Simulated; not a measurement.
# What other settings do to the phonons of LaSb (model cell, started as wurtzite)

Wanted: the effect of changed and faulty phonon settings on LaSb (model cell, started as wurtzite).

Program: an electronic-structure code. Level of theory: DFT PBEsol, scalar-relativistic, plane waves, PAW. Results are calculated unless marked as measured.

Most raw output is cut from this account.

The structure was built from a prototype and need not be the compound's stable phase.

## Step 1: Set-up

It takes space group P6_3/mmc (No. 194, hexagonal). The conventional cell has a = 5.483 Å, b = 5.483 Å, c = 6.398 Å, α = 90.00°, β = 90.00°, γ = 120.00°. Nearest to La lie 5 Sb at 3.17 to 3.20 Å. Nearest to Sb lie 5 La at 3.17 to 3.20 Å. Farther neighbours are not listed.

## Step 2: Zone-centre response

The cell comes from relaxations at this level that are not shown. The zone centre comes first: it holds the modes that light can see, as far as symmetry allows. No field response is asked, since the mesh shows no gap.

File input.yaml:

```yaml
crystal:
  lattice:
    - [5.482900614, 0.0, 0.0]
    - [-2.741450307, 4.7483312181, 0.0]
    - [0.0, 0.0, 6.3975102087]
  atoms:
    - { symbol: La, position: [0.3333333333, 0.6666666667, -0.0625] }
    - { symbol: La, position: [0.6666666667, 0.3333333333, 0.4375] }
    - { symbol: Sb, position: [0.3333333333, 0.6666666667, 0.4375] }
    - { symbol: Sb, position: [0.6666666667, 0.3333333333, 0.9375] }
kpoints:
  mp_grid: { grid: [10, 10, 6] }
hamiltonian:
  xc: pbesol
scf:
  occupations: { method: methfessel_paxton, width: 0.15 }
output:
  eigenvalues: true
phonons:
  method: dfpt
```

The run is started by

```sh
$ dft run input.yaml --threads 4 --pin off --max-ram 7168MiB --backend cpu --events-out ev --progress --plain --runs-dir out
```

Elapsed: 1.8 min, on 4 threads of Arm Neoverse V1, shared host; peak memory 2.7 GiB; 6.8 min of CPU time.

This step gave:

```
volume per atom                                         : 41.64 Å³
gap on the k-mesh                                       : 0 eV
sum-rule residual before enforcement                    : 6.27e-5 eV/Å²
point group                                             : 6/mmm
highest optical mode at the zone centre (no LO-TO term) : 138.8 cm⁻¹
lowest optical zone-centre mode                         : 58.09 cm⁻¹
```

Patterns of degenerate modes are one choice out of their space. The modes at Γ (shares of kinetic energy by element, %):

| mode | frequency (cm⁻¹) | symmetry | La % | Sb % |
| --- | --- | --- | --- | --- |
| 1 | 0.0 | acoustic | 53 | 47 |
| 2 | 0.0 | acoustic | 53 | 47 |
| 3 | 0.0 | acoustic | 53 | 47 |
| 4 | 58.1 | E2g | 45 | 55 |
| 5 | 58.1 | E2g | 45 | 55 |
| 6 | 72.8 | B1g | 41 | 59 |
| 7 | 116.2 | A2u | 47 | 53 |
| 8 | 133.0 | E2g | 55 | 45 |
| 9 | 133.0 | E2g | 55 | 45 |
| 10 | 133.8 | E1u | 47 | 53 |
| 11 | 133.8 | E1u | 47 | 53 |
| 12 | 138.8 | B1g | 59 | 41 |

Displacements in mode 5 (58.1 cm⁻¹), the largest set to 1:
```
La1 -0.84  0.00  0.00
La2  0.84  0.00  0.00
Sb3  1.00  0.00  0.00
Sb4 -1.00  0.00  0.00
```

Displacements in mode 7 (116.2 cm⁻¹), the largest set to 1:
```
La1  0.00  0.00 -0.88
La2  0.00  0.00 -0.88
Sb3  0.00  0.00  1.00
Sb4  0.00  0.00  1.00
```

Before it was imposed, the acoustic sum rule was missed by 6.3e-5 eV/Å². Small misses are needed for a sound result but don't prove that mesh and cutoff are converged. The lowest optical mode is real, 58.1 cm⁻¹.

## Step 3: The dispersion

The mesh has a single point along some directions, so zone-edge points there are not solved. Linear response on a 2×2×1 q mesh gives force constants as far as a supercell of that size would.

input.yaml, as its differences from that of step 2:

```diff
@@ -20 +20,9 @@
   method: dfpt
+  qmesh: [2, 2, 1]
+  temperatures: { t_max: 1000, t_step: 50 }
+  qpath:
+    path:
+      - [[0.0, 0.0, 0.0], [0.5, 0.0, 0.0], [0.33333333, 0.33333333, 0.0], [0.0, 0.0, 0.0], [0.0, 0.0, 0.5], [0.5, 0.0, 0.5], [0.33333333, 0.33333333, 0.5], [0.0, 0.0, 0.5]]
+      - [[0.5, 0.0, 0.5], [0.5, 0.0, 0.0]]
+      - [[0.33333333, 0.33333333, 0.5], [0.33333333, 0.33333333, 0.0]]
+    npoints: 10
```

Wall time 3.7 min (4 threads); peak memory 2.1 GiB.

Numbers from this step:

```
sum-rule residual before enforcement                          : 6.51e-5 eV/Å²
lowest mode on the q mesh (acoustic modes at Γ apart)         : 2.27 cm⁻¹
highest frequency at a solved wavevector (no LO-TO term at Γ) : 138.8 cm⁻¹
```

Frequencies (cm⁻¹) solved at each irreducible wavevector; negative means imaginary. Frequencies by wavevector, by row:

| q in reciprocal lattice units | star | mode 1 | mode 2 | mode 3 | mode 4 | mode 10 | mode 11 | mode 12 |
| --- | --- | --- | --- | --- | --- | --- | --- | --- |
| 0 0 0 | 1 | 0 | 0 | 0 | 58.1 | 133.8 | 133.8 | 138.8 |
| 0 -0.5 0 | 3 | 2.3 | 44 | 60.7 | 61.2 | 134.8 | 137.3 | 137.6 |

Symmetry leaves 2 wavevectors to solve. The lowest mode among them, the acoustic zeros apart, lies at q = (0, -0.5, 0) and is real, 2.3 cm⁻¹.

## Step 4: Test: three SCF iterations

The change under test: three SCF iterations. The ground state may not be reached. Against the base run the input also has no q mesh.

input.yaml, the sections that differ from step 3:

```yaml
scf:
  occupations: { method: methfessel_paxton, width: 0.15 }
  max_iter: 3
phonons:
  method: dfpt
# crystal, kpoints, hamiltonian, output: as in step 3
```

Elapsed: 11 s, on 4 threads; peak memory 0.8 GiB.

The fault put into the input: too few SCF iterations.

## Step 5: Test: Gaussian smearing 0.01 eV

The change under test: Gaussian smearing 0.01 eV. Smearing changes how the states near the Fermi level or the gap screen a displacement.

input.yaml, the sections that differ from step 4:

```yaml
scf:
  occupations: { method: gaussian, width: 0.01 }
phonons:
  method: dfpt
  qmesh: [2, 2, 1]
  temperatures: { t_max: 1000, t_step: 50 }
  qpath:
    path:
      - [[0.0, 0.0, 0.0], [0.5, 0.0, 0.0], [0.33333333, 0.33333333, 0.0], [0.0, 0.0, 0.0], [0.0, 0.0, 0.5], [0.5, 0.0, 0.5], [0.33333333, 0.33333333, 0.5], [0.0, 0.0, 0.5]]
      - [[0.5, 0.0, 0.5], [0.5, 0.0, 0.0]]
      - [[0.33333333, 0.33333333, 0.5], [0.33333333, 0.33333333, 0.0]]
    npoints: 10
# crystal, kpoints, hamiltonian, output: as in step 4
```

Run time: 2.3 min. Hardware: 4 threads; peak memory 2.1 GiB.

The run was cut off at the time limit after its SCF cycle had converged; no result of it is taken.

The program's message: “Warning: RAYON”

## Step 6: Test: a typed displacement of 0.002 Å

The change under test: a typed displacement of 0.002 Å. A short step drowns in force noise and a long one picks up anharmonic terms. Against the base run the input also has finite displacements, to which this key belongs, in place of linear response, in the unit cell.

input.yaml, the sections that differ from step 5:

```yaml
scf:
  occupations: { method: methfessel_paxton, width: 0.15 }
phonons:
  method: fd
  supercell: [1, 1, 1]
  amplitude: 0.002
# crystal, kpoints, hamiltonian, output: as in step 5
```

Wall time 60 s (4 threads); peak memory 1 GiB.

The run was cut off at the time limit after its SCF cycle had converged; no result of it is taken.

The program's message: “Warning: RAYON”

## Step 7: Summary of results

```yaml
highest_optical_mode_at_the_zone_centre_no_lo_to_term_base: 139 cm⁻¹
lowest_optical_zone_centre_mode_base: 58.1 cm⁻¹
```

In words: With three SCF iterations the run did not converge: too few SCF iterations. With Gaussian smearing 0.01 eV the run was stopped at its time limit after 136 s, which says nothing on the setting. With a typed displacement of 0.002 Å the run was stopped at its time limit after 60 s, which says nothing on the setting. The q mesh is too sparse to interpolate, so only the solved wavevectors are given. The relaxed cell left the space group of the starting entry, even within 0.1 Å, so it may not be the phase that the entry, or a measurement on it, describes. With no gap, or one that is small against the smearing, the frequencies hang on the k mesh and the smearing, most of all near Kohn anomalies. A semilocal functional can close a gap that the real compound would have, so the metallic treatment may be an artefact of the level. Spin-orbit coupling is left out, which can matter for the heavy elements here. A phonon run warned that its eigensolver left some bands unconverged in a pass. The starting cell was built on a prototype and not taken from a measurement, so the phase need not exist. These are harmonic frequencies at zero temperature: anharmonic shifts, linewidths and thermal expansion are left out.

[Logs are printed without paths, hosts, clocks, repeated set-up lines and the standing remarks that a program may print on its own settings, such as how far it seeks lower states.]

[Hosts, paths, dates, database ids (printed as entryN), source tags and the programs' standing remarks are cut or masked in the printed files.]
